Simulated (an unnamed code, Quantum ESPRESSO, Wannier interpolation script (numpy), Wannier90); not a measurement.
# 1T FeI2 monolayer: Hall conductivities by two programs, part 3 of 3

Aim: run one cell of 1T FeI2 monolayer through two programs and see how far the Hall conductivities agree.

unnamed code, and Quantum ESPRESSO with Wannier90; PBE with U = 2.25 eV on Fe, plane waves, spinors with spin–orbit coupling; Wannier interpolation.

So far. Step 7 (Berry-phase sums): On the meshes from coarse to fine the spin Hall component z:xy at 300 K reads 0.016, 0.016 and 0.016 (hbar/e) e²/h. The value is small. Step 8 (SCF on spinors, Quantum ESPRESSO): The run ends ferromagnetic, in the typed pattern.

### Step 12. Berry-phase sums

Level of this step: Wannier interpolation of PBE+U plane-wave DFT on spinors with spin-orbit coupling, PseudoDojo norm-conserving fully relativistic potentials; rigid bands, intrinsic parts; majority spin along the axis (Wannier interpolation script (numpy)).

The same sums are made on Wannier90's model.

A script takes Wannier90's subspace and gauge as they are, with no iterations of its own, and reads the exact spin matrices. Pairs of states closer than 0.02 eV are damped in the spin and orbital sums (the key broadening serves the optics alone). Meshes are rounded to multiples of the Wannier mesh, and the results are averaged over the point group, which imposes its zeros and equalities. The cell holds 16.1 Å along the normal, vacuum included. Logs give S/cm of that cell; tables and results give the sheet's conductance, and components with a current or field along the normal have no meaning. The axis is that of the majority spin, which the programs print as a positive magnetization.

berry.in reads:

```
seed = w
model = wannier90
reduce_mesh = true
fermi_energy = -0.50696
temperature = 300
threads = 4
moments = 0.000 0.000 3.566  -0.000 0.000 0.109  -0.000 0.000 0.109
meshes = 48 48 1  100 100 1  148 148 1
outer_window = -14.15 16.2
frozen_window = -14.15 2.46
broadening = 0.2
plane = -0.5 -0.5 -0.0  1 0 0  0 1 0
plane_points = 61
filled_bands = 22
```

On the command line:

```sh
python berry.py berry.in
```

The log of the run:

```text
Wannier interpolation of Berry-phase quantities

 bands 94, functions 28, k-points 16 (4 4 1), neighbours 8
 states in the outer window: 89 to 93; frozen: 26 to 27
 subspace: Omega_I = 31.4552 A^2 [...]; least singular value of the projections 3.92e-01; [...]; share on the trial orbitals 0.9588
 total spread 42.9867 A^2
   n      centre (A)                     spread (A^2)
   1    0.0000    0.0000    8.0650     2.8259
   2    0.0000    0.0000    8.0650     2.0858
   3    0.0000    0.0000    8.0650     0.5308
   4    0.0000    0.0000    8.0650     0.8467
   5    0.0000    0.0000    8.0650     0.5382
   6    0.0000    0.0000    8.0650     0.7218
[...]
sums are averaged over 12 operations of the point group (6 with time reversal)
 model ready after 0 s

 anomalous Hall conductivity at the Fermi level (S/cm)
   mesh            T = 0: yz          zx          xy    |  T: yz          zx          xy       seconds   points summed
   48   48    1          0.0         0.0         0.0  |         0.0         0.0         0.0       0.7      2304
  100  100    1          0.0         0.0         0.0  |         0.0         0.0         0.0       0.3      1040
  148  148    1          0.0         0.0         0.0  |         0.0         0.0         0.0       0.6      2128
 mesh 48 48 1: spin Hall z:xy x:yz y:zx       3.1      -0.1      -2.3; orbital     -27.8     -21.7     -54.8; Nernst   0.000   0.000   0.000
 mesh 100 100 1: spin Hall z:xy x:yz y:zx       3.1      -0.1      -2.3; orbital     -27.8     -21.7     -54.8; Nernst   0.000   0.000   0.000
 mesh 148 148 1: spin Hall z:xy x:yz y:zx       3.1      -0.1      -2.3; orbital     -27.8     -21.7     -54.8; Nernst   0.000   0.000   0.000
 largest part removed by the averaging on the shifted mesh 48 48 1 (noise of model and mesh): ahc 0, shc 0, ohc 0

 at the Fermi level, T = 300 K: states below 22.000, density of states 0.000 /eV a cell
[...]
plasma energies xx yy zz (eV):    0.000    0.000    0.000
 spin moment of the model (muB):    0.000    0.000    3.992
 orbital moment about the atoms (muB):   0.0000   0.0000   0.7215
 spin Hall conductivity ((hbar/e) S/cm); rows current, columns field
   x         0.0        0.0        0.0
             0.0        0.0       -0.1
             0.0        2.3        0.0
   y         0.0        0.0        0.1
             0.0        0.0        0.0
            -2.3        0.0        0.0
   z         0.0        3.1        0.0
            -3.1        0.0        0.0
             0.0        0.0        0.0
 orbital (atom-centred) Hall conductivity ((hbar/e) S/cm); rows current, columns field
   x       -11.3        0.0        0.0
             0.0       11.3      -21.7
             0.0       54.8        0.0
   y         0.0       11.3       21.7
            11.3        0.0        0.0
           -54.8        0.0        0.0
   z         0.0      -27.8        0.0
            27.8        0.0        0.0
             0.0        0.0        0.0
[...]
curvature map on 61 x 61 points: largest |Omega| x y z (A^2)        0.5        0.5        8.0

 hybrid Wannier centres of the lowest 22 bands of the model
   normal  place   least direct gap (eV)   Chern number
   b3      0.0          0.801                  0

 done after 3 s
```

Elapsed: 3.7 s, on 4 threads of Intel Xeon 6975P-C (Granite Rapids), shared host; peak memory 0.14 GiB; 8.1 s of CPU time.

The model follows the run's bands within 1.9 eV of the Fermi energy to 15 meV r.m.s. and 55 meV at worst, inside the 50 and 400 meV that were set as limits.

On the meshes from coarse to fine the Hall conductance at 300 K reads 0.000, 0.000 and 0.000 e²/h. The value is small.

On the meshes from coarse to fine the spin Hall component z:xy at 300 K reads 0.013, 0.013 and 0.013 (hbar/e) e²/h. The value is small.

The flow of the hybrid Wannier centres of the lowest 22 bands gives Chern number 0.

### Step 13. The two chains compared

Potentials: norm-conserving in the unnamed code, norm-conserving in Quantum ESPRESSO (PseudoDojo in both, but not the same files for I). Cutoffs 980 and 1047.6 eV, self-consistent meshes 6×6×1 and 6×6×1, smearing 0.05 and 0.05 eV. U acts on each program's own orbitals.

```
                                              quantity  unnamed  Quantum ESPRESSO
                          Hall conductivity, xy (e²/h)        0                 0
                        Nernst conductivity, xy (nA/K)        0                 0
                spin Hall conductivity ((hbar/e) e²/h)    0.016             0.013
miss along the path near the Fermi energy, r.m.s. (eV)  0.01195            0.0153
```

The runs together. The anomalous Hall conductivity by shift of the Fermi energy, zero at the neutral filling:

```csv
shift of the Fermi energy (eV),unnamed code (e²/h),Quantum ESPRESSO (e²/h)
-1.50,1.15,0.203
-1.35,1.34,0.719
-1.20,2.59,2.58
-1.05,1.81,1.27
-0.95,-0.822,-0.881
-0.80,-0.641,-0.545
-0.65,-0.154,-0.135
-0.50,-0.005,-0.008
-0.35,0,0
-0.20,0,0
-0.05,0,0
0.00,0,0
0.05,0,0
0.20,0,0
0.35,-0.003,-0.003
0.50,-0.088,-0.086
0.65,-0.189,-0.188
0.80,-0.133,-0.133
0.95,-0.005,-0.005
1.05,0,0
1.20,-0.002,-0.002
1.35,-0.033,-0.035
1.50,0.047,0.05
```

### Step 14. What came out

| Item | Value |
| --- | --- |
| Hall conductivity, xy, the unnamed code | 0 e²/h |
| Hall conductivity, xy, Quantum ESPRESSO | 0 e²/h |
| spin Hall conductivity, the unnamed code | 0.016 (hbar/e) e²/h |
| spin Hall conductivity, Quantum ESPRESSO | 0.013 (hbar/e) e²/h |
| index from the hybrid centres | Chern number 0 |

What this shows: At the Fermi energy the Hall values are small in both programs, 0 and 0. The flow of the hybrid Wannier centres of the lowest 22 bands gives Chern number 0. At the Fermi energy the spin Hall values are small in both programs, 0.016 and 0.013. Both models are summed by one script on like meshes, so this tests the states and the Wannier functions, not the sum. The spin operators differ too: projected for the unnamed code, exact for Quantum ESPRESSO. The self-consistent runs give net moments of 3.99 and 3.99 μB a cell. In the results only the spin Hall component with the spin along the moments is given; where spin–orbit splittings are small, it also hangs on the damping of close pairs (0.02 eV here). Only the intrinsic part is computed; wherever there are carriers, scattering adds side-jump and skew parts of either sign. The typed magnetic state was kept; it was not shown to be the lowest, and a real sample may order otherwise.

[Logs and program files are shortened in this print: banners, set-up blocks, solver, clock and traceback lines can be left out without a mark of their own.]

[Logs are printed without paths, hosts, clocks, repeated set-up lines and the standing remarks that a program may print on its own settings, such as how far it seeks lower states.]

[Hosts, paths, dates, database ids (printed as entryN), source tags and the programs' standing remarks are cut or masked in the printed files.]

[Where a cell is said to come from a database of computed structures, the database is the Materials Project.]

[Lattice constants of own cells that a recipe calls measured were typed without a cited source.]

[This study's Quantum ESPRESSO runs used version 7.5.]
